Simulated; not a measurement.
# Thickness series of a HfB2/SiC/TaN junction, part 6 of 7

How fast does the current through HfB2/SiC/TaN fall with each added layer? The lower electrode is HfB2 AlB2(0001), the upper one TaN rock salt(111); the barrier is SiC zinc blende(111) (whole bilayers). In the first transport cell, after relaxation, the nearest pair of electrode and barrier is B–Si at 2.95 Å, along the normal, too long for a bond, at the lower face and N–Si at 1.79 Å, along the normal, at the upper one. A gap without bonds adds to the barrier. All share a net of side 3.097 Å, which strains the lower electrode by -1.7 %, the upper one by -0.9 % and the barrier by +0.0 %, against typed lattice constants near PBE's. The first steps treat the bulk electrodes alone.

PBE DFT, plane waves, PAW files (the session's first sound run).

So far, transmission at the Fermi level (a spin, zone mean): step 5 (T(E) of the junction) 0.0193; step 6 (conductance, atomic planes in the barrier 4, gap between the electrodes 7.31 Å) 0.0636; step 7 (conductance, 44 atoms) 0.0169.

## (8) Conductance, atomic planes in the barrier 8, gap between the electrodes 12.36 Å

Level of this step: PBE DFT, plane waves, PAW files; ballistic transmission by layer matching between semi-infinite leads.

System of this step: HfB2/SiC/TaN. The cell holds 46 atoms: 16 B, 7 Hf, 4 C, 4 Si, 8 N and 7 Ta. Cell: a = 3.097 Å, b = 3.097 Å, c = 68.827 Å, α = 90.0°, β = 90.0°, γ = 120.0°. Regions: left electrode, 23 atoms (16 B and 7 Hf); barrier, 8 atoms (4 C and 4 Si); right electrode, 15 atoms (8 N and 7 Ta). Vacuum lies along c.

Barrier layers are added or taken out in the middle, and the relaxed faces stay.

The input, input.yaml:

```yaml
crystal:
  lattice:
    - [3.097, 0.0, 0.0]
    - [-1.5485, 2.6820806755, 0.0]
    - [0.0, 0.0, 68.8272036356]
  atoms:
    - { symbol: B, position: [0.33333333, 0.66666667, 0.1017039721] }
    - { symbol: B, position: [0.66666667, 0.33333333, 0.1017039721] }
    - { symbol: Hf, position: [0.0, 0.0, 0.1272504242] }
    - { symbol: B, position: [0.33333333, 0.66666667, 0.1527968763] }
    - { symbol: B, position: [0.66666667, 0.33333333, 0.1527968763] }
    - { symbol: Hf, position: [0.0, 0.0, 0.1783433283] }
    - { symbol: B, position: [0.33333333, 0.66666667, 0.2038897804] }
    - { symbol: B, position: [0.66666667, 0.33333333, 0.2038897804] }
    - { symbol: Hf, position: [0.0, 0.0, 0.2294362325] }
    - { symbol: B, position: [0.33333333, 0.66666667, 0.2549826845] }
    - { symbol: B, position: [0.66666667, 0.33333333, 0.2549826845] }
    - { symbol: Hf, position: [0.0, 0.0, 0.2805291366] }
    - { symbol: B, position: [0.33333333, 0.66666667, 0.3060755887] }
    - { symbol: B, position: [0.66666667, 0.33333333, 0.3060755887] }
    - { symbol: Hf, position: [0.0, 0.0, 0.3316220407] }
    - { symbol: B, position: [0.33333333, 0.66666667, 0.3571684928] }
    - { symbol: B, position: [0.66666667, 0.33333333, 0.3571684928] }
    - { symbol: Hf, position: [0.0, 0.0, 0.3827149449] }
    - { symbol: B, position: [0.33333333, 0.66666667, 0.4082613969] }
    - { symbol: B, position: [0.66666667, 0.33333333, 0.4082613969] }
    - { symbol: Hf, position: [0.0, 0.0, 0.433807849] }
    - { symbol: B, position: [0.33333333, 0.66666667, 0.4580818374] }
    - { symbol: B, position: [0.66666667, 0.33333333, 0.4582111563] }
    - { symbol: C, position: [0.0, 0.0, 0.4954177324] }
    - { symbol: Si, position: [0.33333333, 0.66666667, 0.5009480477] }
    - { symbol: C, position: [0.33333333, 0.66666667, 0.5298784931] }
    - { symbol: Si, position: [0.66666667, 0.33333333, 0.5383630449] }
    - { symbol: C, position: [0.66666667, 0.33333333, 0.5665732395] }
    - { symbol: Si, position: [0.0, 0.0, 0.5750577914] }
    - { symbol: C, position: [0.0, 0.0, 0.6032679859] }
    - { symbol: Si, position: [0.33333333, 0.66666667, 0.6117333189] }
    - { symbol: "N", position: [0.33333333, 0.66666667, 0.6377270237] }
    - { symbol: Ta, position: [0.66666667, 0.33333333, 0.6548492238] }
    - { symbol: "N", position: [0.0, 0.0, 0.6735759011] }
    - { symbol: Ta, position: [0.33333333, 0.66666667, 0.6923025783] }
    - { symbol: "N", position: [0.66666667, 0.33333333, 0.7110292555] }
    - { symbol: Ta, position: [0.0, 0.0, 0.7297559328] }
    - { symbol: "N", position: [0.33333333, 0.66666667, 0.74848261] }
    - { symbol: Ta, position: [0.66666667, 0.33333333, 0.7672092872] }
    - { symbol: "N", position: [0.0, 0.0, 0.7859359645] }
    - { symbol: Ta, position: [0.33333333, 0.66666667, 0.8046626417] }
    - { symbol: "N", position: [0.66666667, 0.33333333, 0.8233893189] }
    - { symbol: Ta, position: [0.0, 0.0, 0.8421159962] }
    - { symbol: "N", position: [0.33333333, 0.66666667, 0.8608426734] }
    - { symbol: Ta, position: [0.66666667, 0.33333333, 0.8795693506] }
    - { symbol: "N", position: [0.0, 0.0, 0.8982960279] }
kpoints:
  mp_grid: { grid: [12, 12, 1] }
scf:
  occupations: { method: fermi_dirac, width: 0.1 }
  max_iter: 150
hamiltonian:
  xc: pbe
output:
  transmission:
    kmesh: [30, 30]
    e_range: [-0.26, 0.27]
    de: 0.0375
    leads: [[9, 12], [38, 40]]
```

On the command line:

```
> dft run input.yaml --threads 4 --pin off --max-ram 10240MiB --backend cpu --events-out ev --progress --plain --runs-dir out
```

Numbers of over 12 decimals in the logs are rounded to 6 here.

Output:

```text
[...]
Crystal: 46 atoms, lattice volume = 571.707 Å³
Basis set: ecut = 420 eV, 11103 PW (Γ)
Bands: 243, of which v1, the nominal top of the filled ones, is band 197 counted from 1 (196 counted from 0)
Symmetry: 6 space group operations
[...]
k-points: 19 of 144 (time reversal used)
[...]
channels       : 3.144444e-1 a spin
[...]
slowest decay  : 0.0124 /Å at (0.4000, 0.1333)
[...]
filled         : 27.2 meV under the level at which it is neutral
    channels       : 1.786667e0 a spin
[...]
slowest decay  : 0.0308 /Å at (0.3333, 0.3333)
  junction   : crystal 0 to crystal 1, 20.89 to 52.67 Å
    transmission   : 4.249518e-3 a spin
[...]
resistance     : 2.4441e-1 Ω µm² beyond half of each lead's own
[key lines of the parts left out:]
SCF converged after 12 iterations
Free energy (F): -188718.740277 eV
Fermi energy:    13.423688 eV
```

The job ended after 3.5 min (4 threads of Arm Neoverse V2, shared host; peak memory 4 GiB; 13 min of CPU time).

One spin. Transmission, zone mean against energy, zero at the Fermi level:

| energy (eV) | transmission, zone mean |
| --- | --- |
| -0.260 | 0.00446 |
| -0.223 | 0.00428 |
| -0.185 | 0.00412 |
| -0.147 | 0.00408 |
| -0.110 | 0.00445 |
| -0.072 | 0.00423 |
| -0.035 | 0.00417 |
| 0.003 | 0.00425 |
| 0.040 | 0.00481 |
| 0.077 | 0.00456 |
| 0.115 | 0.00612 |
| 0.152 | 0.00386 |
| 0.190 | 0.00310 |
| 0.228 | 0.00347 |
| 0.265 | 0.00300 |

G = 4.1e12 S/m² (1/G = 0.246 Ω µm²), 0.25 times the step before of this kind. The largest error estimate is 118 %, from the leads' potential steps. In the worse lead the potential repeats within 64 meV, which the program flags as too much for a lead, so G carries that doubt.

## (9) Conductance on a fine mesh, atomic planes in the barrier 10, gap between the electrodes 14.89 Å

System of this step: HfB2/SiC/TaN. The cell holds 48 atoms: 16 B, 7 Hf, 5 C, 5 Si, 8 N and 7 Ta. Its edges and angles: a = 3.097 Å, b = 3.097 Å, c = 71.353 Å, α = 90.0°, β = 90.0°, γ = 120.0°. Regions: left electrode, 23 atoms (16 B and 7 Hf); barrier, 10 atoms (5 C and 5 Si); right electrode, 15 atoms (8 N and 7 Ta). Vacuum lies along c.

Barrier layers are added or taken out in the middle, and the relaxed faces stay.

The input, input.yaml:

```yaml
crystal:
  lattice:
    - [3.097, 0.0, 0.0]
    - [-1.5485, 2.6820806755, 0.0]
    - [0.0, 0.0, 71.3528004205]
  atoms:
    - { symbol: B, position: [0.33333333, 0.66666667, 0.0981040682] }
    - { symbol: B, position: [0.66666667, 0.33333333, 0.0981040682] }
    - { symbol: Hf, position: [0.0, 0.0, 0.1227462806] }
    - { symbol: B, position: [0.33333333, 0.66666667, 0.1473884929] }
    - { symbol: B, position: [0.66666667, 0.33333333, 0.1473884929] }
    - { symbol: Hf, position: [0.0, 0.0, 0.1720307052] }
    - { symbol: B, position: [0.33333333, 0.66666667, 0.1966729176] }
    - { symbol: B, position: [0.66666667, 0.33333333, 0.1966729176] }
    - { symbol: Hf, position: [0.0, 0.0, 0.2213151299] }
    - { symbol: B, position: [0.33333333, 0.66666667, 0.2459573422] }
    - { symbol: B, position: [0.66666667, 0.33333333, 0.2459573422] }
    - { symbol: Hf, position: [0.0, 0.0, 0.2705995546] }
    - { symbol: B, position: [0.33333333, 0.66666667, 0.2952417669] }
    - { symbol: B, position: [0.66666667, 0.33333333, 0.2952417669] }
    - { symbol: Hf, position: [0.0, 0.0, 0.3198839792] }
    - { symbol: B, position: [0.33333333, 0.66666667, 0.3445261916] }
    - { symbol: B, position: [0.66666667, 0.33333333, 0.3445261916] }
    - { symbol: Hf, position: [0.0, 0.0, 0.3691684039] }
    - { symbol: B, position: [0.33333333, 0.66666667, 0.3938106162] }
    - { symbol: B, position: [0.66666667, 0.33333333, 0.3938106162] }
    - { symbol: Hf, position: [0.0, 0.0, 0.4184528286] }
    - { symbol: B, position: [0.33333333, 0.66666667, 0.4418676172] }
    - { symbol: B, position: [0.66666667, 0.33333333, 0.4419923587] }
    - { symbol: C, position: [0.0, 0.0, 0.4778819745] }
    - { symbol: Si, position: [0.33333333, 0.66666667, 0.4832165393] }
    - { symbol: C, position: [0.33333333, 0.66666667, 0.5111229655] }
    - { symbol: Si, position: [0.66666667, 0.33333333, 0.519307199] }
    - { symbol: C, position: [0.66666667, 0.33333333, 0.5465188682] }
    - { symbol: Si, position: [0.0, 0.0, 0.5547031017] }
    - { symbol: C, position: [0.0, 0.0, 0.581914771] }
    - { symbol: Si, position: [0.33333333, 0.66666667, 0.5900990045] }
    - { symbol: C, position: [0.33333333, 0.66666667, 0.6173106737] }
    - { symbol: Si, position: [0.66666667, 0.33333333, 0.6254763686] }
    - { symbol: "N", position: [0.66666667, 0.33333333, 0.6505500027] }
    - { symbol: Ta, position: [0.0, 0.0, 0.6670661471] }
    - { symbol: "N", position: [0.33333333, 0.66666667, 0.6851299767] }
    - { symbol: Ta, position: [0.66666667, 0.33333333, 0.7031938063] }
    - { symbol: "N", position: [0.0, 0.0, 0.7212576359] }
    - { symbol: Ta, position: [0.33333333, 0.66666667, 0.7393214655] }
    - { symbol: "N", position: [0.66666667, 0.33333333, 0.7573852951] }
    - { symbol: Ta, position: [0.0, 0.0, 0.7754491247] }
    - { symbol: "N", position: [0.33333333, 0.66666667, 0.7935129543] }
    - { symbol: Ta, position: [0.66666667, 0.33333333, 0.8115767838] }
    - { symbol: "N", position: [0.0, 0.0, 0.8296406134] }
    - { symbol: Ta, position: [0.33333333, 0.66666667, 0.847704443] }
    - { symbol: "N", position: [0.66666667, 0.33333333, 0.8657682726] }
    - { symbol: Ta, position: [0.0, 0.0, 0.8838321022] }
    - { symbol: "N", position: [0.33333333, 0.66666667, 0.9018959318] }
kpoints:
  mp_grid: { grid: [12, 12, 1] }
scf:
  occupations: { method: fermi_dirac, width: 0.1 }
  max_iter: 150
hamiltonian:
  xc: pbe
output:
  transmission:
    kmesh: [30, 30]
    e_range: [-0.26, 0.27]
    de: 0.0375
    leads: [[9, 12], [40, 42]]
```

Output:

```text
[...]
Crystal: 48 atoms, lattice volume = 592.685 Å³
Basis set: ecut = 420 eV, 11507 PW (Γ)
Bands: 249, of which v1, the nominal top of the filled ones, is band 201 counted from 1 (200 counted from 0)
Symmetry: 6 space group operations
[...]
k-points: 19 of 144 (time reversal used)
[...]
channels       : 3.144444e-1 a spin
[...]
slowest decay  : 0.0121 /Å at (0.4000, 0.1333)
[...]
filled         : 27.1 meV under the level at which it is neutral
    channels       : 1.786667e0 a spin
[...]
slowest decay  : 0.0308 /Å at (0.3333, 0.3333)
  junction   : crystal 0 to crystal 1, 20.89 to 55.20 Å
    transmission   : 1.416455e-3 a spin
[...]
resistance     : 7.0636e-1 Ω µm² beyond half of each lead's own
[key lines of the parts left out:]
SCF converged after 12 iterations
Free energy (F): -189605.879253 eV
Fermi energy:    13.317494 eV
```

Wall time 3.7 min (4 threads); peak memory 4.2 GiB; 14 min of CPU time.

One spin. Transmission, zone mean against energy, zero at the Fermi level:

| energy (eV) | transmission, zone mean |
| --- | --- |
| -0.260 | 0.00154 |
| -0.223 | 0.00145 |
| -0.185 | 0.00138 |
| -0.147 | 0.00137 |
| -0.110 | 0.00144 |
| -0.072 | 0.00137 |
| -0.035 | 0.00155 |
| 0.003 | 0.00142 |
| 0.040 | 0.00211 |
| 0.077 | 0.00129 |
| 0.115 | 0.00171 |
| 0.152 | 0.00112 |
| 0.190 | 8.1e-4 |
| 0.228 | 8.4e-4 |
| 0.265 | 7.2e-4 |

G = 1.4e12 S/m² (1/G = 0.708 Ω µm²), 0.35 times the step before of this kind. The largest error estimate is 88 %, from the leads' potential steps. In the worse lead the potential repeats within 64 meV, which the program flags as too much for a lead, so G carries that doubt.

## (10) Conductance, atomic planes in the barrier 12, gap between the electrodes 17.41 Å

System of this step: HfB2/SiC/TaN. The cell holds 50 atoms: 16 B, 7 Hf, 6 C, 6 Si, 8 N and 7 Ta. Its edges and angles: a = 3.097 Å, b = 3.097 Å, c = 73.878 Å, α = 90.0°, β = 90.0°, γ = 120.0°. Regions: left electrode, 23 atoms (16 B and 7 Hf); barrier, 12 atoms (6 C and 6 Si); right electrode, 15 atoms (8 N and 7 Ta). Vacuum lies along c.

Barrier layers are added or taken out in the middle, and the relaxed faces stay.

The input, input.yaml:

```yaml
crystal:
  lattice:
    - [3.097, 0.0, 0.0]
    - [-1.5485, 2.6820806755, 0.0]
    - [0.0, 0.0, 73.8783972054]
  atoms:
    - { symbol: B, position: [0.33333333, 0.66666667, 0.094750296] }
    - { symbol: B, position: [0.66666667, 0.33333333, 0.094750296] }
    - { symbol: Hf, position: [0.0, 0.0, 0.118550093] }
    - { symbol: B, position: [0.33333333, 0.66666667, 0.14234989] }
    - { symbol: B, position: [0.66666667, 0.33333333, 0.14234989] }
    - { symbol: Hf, position: [0.0, 0.0, 0.1661496871] }
    - { symbol: B, position: [0.33333333, 0.66666667, 0.1899494841] }
    - { symbol: B, position: [0.66666667, 0.33333333, 0.1899494841] }
    - { symbol: Hf, position: [0.0, 0.0, 0.2137492811] }
    - { symbol: B, position: [0.33333333, 0.66666667, 0.2375490782] }
    - { symbol: B, position: [0.66666667, 0.33333333, 0.2375490782] }
    - { symbol: Hf, position: [0.0, 0.0, 0.2613488752] }
    - { symbol: B, position: [0.33333333, 0.66666667, 0.2851486722] }
    - { symbol: B, position: [0.66666667, 0.33333333, 0.2851486722] }
    - { symbol: Hf, position: [0.0, 0.0, 0.3089484692] }
    - { symbol: B, position: [0.33333333, 0.66666667, 0.3327482663] }
    - { symbol: B, position: [0.66666667, 0.33333333, 0.3327482663] }
    - { symbol: Hf, position: [0.0, 0.0, 0.3565480633] }
    - { symbol: B, position: [0.33333333, 0.66666667, 0.3803478603] }
    - { symbol: B, position: [0.66666667, 0.33333333, 0.3803478603] }
    - { symbol: Hf, position: [0.0, 0.0, 0.4041476574] }
    - { symbol: B, position: [0.33333333, 0.66666667, 0.4267619913] }
    - { symbol: B, position: [0.66666667, 0.33333333, 0.4268824684] }
    - { symbol: C, position: [0.0, 0.0, 0.4615451667] }
    - { symbol: Si, position: [0.33333333, 0.66666667, 0.4666973648] }
    - { symbol: C, position: [0.33333333, 0.66666667, 0.4936497857] }
    - { symbol: Si, position: [0.66666667, 0.33333333, 0.5015542341] }
    - { symbol: C, position: [0.66666667, 0.33333333, 0.5278356489] }
    - { symbol: Si, position: [0.0, 0.0, 0.5357400973] }
    - { symbol: C, position: [0.0, 0.0, 0.5620215122] }
    - { symbol: Si, position: [0.33333333, 0.66666667, 0.5699259606] }
    - { symbol: C, position: [0.33333333, 0.66666667, 0.5962073754] }
    - { symbol: Si, position: [0.66666667, 0.33333333, 0.6041118239] }
    - { symbol: C, position: [0.66666667, 0.33333333, 0.6303932387] }
    - { symbol: Si, position: [0.0, 0.0, 0.6382797822] }
    - { symbol: "N", position: [0.0, 0.0, 0.6624962525] }
    - { symbol: Ta, position: [0.33333333, 0.66666667, 0.6784477783] }
    - { symbol: "N", position: [0.66666667, 0.33333333, 0.6958940803] }
    - { symbol: Ta, position: [0.0, 0.0, 0.7133403823] }
    - { symbol: "N", position: [0.33333333, 0.66666667, 0.7307866842] }
    - { symbol: Ta, position: [0.66666667, 0.33333333, 0.7482329862] }
    - { symbol: "N", position: [0.0, 0.0, 0.7656792882] }
    - { symbol: Ta, position: [0.33333333, 0.66666667, 0.7831255902] }
    - { symbol: "N", position: [0.66666667, 0.33333333, 0.8005718922] }
    - { symbol: Ta, position: [0.0, 0.0, 0.8180181941] }
    - { symbol: "N", position: [0.33333333, 0.66666667, 0.8354644961] }
    - { symbol: Ta, position: [0.66666667, 0.33333333, 0.8529107981] }
    - { symbol: "N", position: [0.0, 0.0, 0.8703571001] }
    - { symbol: Ta, position: [0.33333333, 0.66666667, 0.8878034021] }
    - { symbol: "N", position: [0.66666667, 0.33333333, 0.905249704] }
kpoints:
  mp_grid: { grid: [12, 12, 1] }
scf:
  occupations: { method: fermi_dirac, width: 0.1 }
  max_iter: 150
hamiltonian:
  xc: pbe
output:
  transmission:
    kmesh: [30, 30]
    e_range: [-0.26, 0.27]
    de: 0.0375
    leads: [[9, 12], [42, 44]]
```

Output:

```text
[...]
Crystal: 50 atoms, lattice volume = 613.664 Å³
Basis set: ecut = 420 eV, 11923 PW (Γ)
Bands: 255, of which v1, the nominal top of the filled ones, is band 205 counted from 1 (204 counted from 0)
Symmetry: 6 space group operations
[...]
k-points: 19 of 144 (time reversal used)
[...]
channels       : 3.144444e-1 a spin
[...]
slowest decay  : 0.0120 /Å at (0.4000, 0.1333)
[...]
filled         : 27.1 meV under the level at which it is neutral
    channels       : 1.786667e0 a spin
[...]
slowest decay  : 0.0308 /Å at (0.3333, 0.3333)
  junction   : crystal 0 to crystal 1, 20.89 to 57.72 Å
    transmission   : 3.385785e-4 a spin
[...]
resistance     : 2.9757e0 Ω µm² beyond half of each lead's own
[key lines of the parts left out:]
SCF converged after 13 iterations
Free energy (F): -190493.018431 eV
Fermi energy:    13.218655 eV
```

Elapsed: 4.1 min, on 4 threads; peak memory 4.5 GiB; 16 min of CPU time.

G = 3.4e11 S/m² (1/G = 2.98 Ω µm²), 0.24 times the step before of this kind. The largest error estimate is 62 %, from the leads' potential steps. In the worse lead the potential repeats within 64 meV, which the program flags as too much for a lead, so G carries that doubt.

## (11) Comparing the runs

Times are for 4 threads of Arm Neoverse V2, shared host. The runs compared:

```
no.  gap between the electrodes (Å)  junction conductance (S/m²)  resistance-area product beyond the leads (Ω um²)     time  memory (GiB)
  1                            7.31                      6.12e13                                           0.01434  2.9 min           3.6
  2                            9.83                      1.64e13                                           0.05897  3.2 min           3.8
  3                           12.36                      4.06e12                                            0.2444  3.5 min           4.0
  4                           14.89                      1.41e12                                            0.7064  3.7 min           4.2
  5                           17.41                      3.36e11                                             2.976  4.1 min           4.5
```

The runs together. Table of transmission, zone mean by energy, zero at the Fermi level:

| energy (eV) | 7.31 | 9.83 | 12.36 | 14.89 | 17.41 |
| --- | --- | --- | --- | --- | --- |
| -0.260 | 0.0406 | 0.0136 | 0.00446 | 0.00154 | 5.5e-4 |
| -0.223 | 0.0415 | 0.0134 | 0.00428 | 0.00145 | 5.1e-4 |
| -0.185 | 0.0461 | 0.0137 | 0.00412 | 0.00138 | 4.8e-4 |
| -0.147 | 0.0515 | 0.0152 | 0.00408 | 0.00137 | 4.9e-4 |
| -0.110 | 0.0515 | 0.0147 | 0.00445 | 0.00144 | 4.7e-4 |
| -0.072 | 0.0646 | 0.0146 | 0.00423 | 0.00137 | 4.3e-4 |
| -0.035 | 0.0654 | 0.0160 | 0.00417 | 0.00155 | 4.0e-4 |
| 0.003 | 0.0636 | 0.0169 | 0.00425 | 0.00142 | 3.4e-4 |
| 0.040 | 0.0681 | 0.0207 | 0.00481 | 0.00211 | 3.4e-4 |
| 0.077 | 0.0757 | 0.0201 | 0.00456 | 0.00129 | 3.1e-4 |
| 0.115 | 0.0866 | 0.0296 | 0.00612 | 0.00171 | 3.7e-4 |
| 0.152 | 0.0792 | 0.0178 | 0.00386 | 0.00112 | 2.5e-4 |
| 0.190 | 0.0642 | 0.0142 | 0.00310 | 8.1e-4 | 2.0e-4 |
| 0.228 | 0.0748 | 0.0157 | 0.00347 | 8.4e-4 | 2.0e-4 |
| 0.265 | 0.0659 | 0.0139 | 0.00300 | 7.2e-4 | 1.7e-4 |

## (12) Fit against thickness

This step: Fit of the logarithm of the conductance against the barrier's thickness, from PBE DFT, plane waves, PAW files.

No new run: the logarithm is fitted against the thickness.

Numbers from this step:

* decay constant of the conductance: 0.51 Å⁻¹
* r.m.s. misfit of ln G: 0.08

From the end points alone, β = ln(6.12e+13 / 3.36e+11) / 10.10 Å = 5.20 / 10.10 Å = 0.52 Å⁻¹. One end point carries an error estimate of 74 %; a factor of 1.7 on it would move β by 0.06 Å⁻¹.

[end of part 6 of 7]

[Logs are printed without paths, hosts, clocks, repeated set-up lines and the standing remarks that a program may print on its own settings, such as how far it seeks lower states.]

[Hosts, paths, dates, database ids (printed as entryN), source tags and the programs' standing remarks are cut or masked in the printed files.]
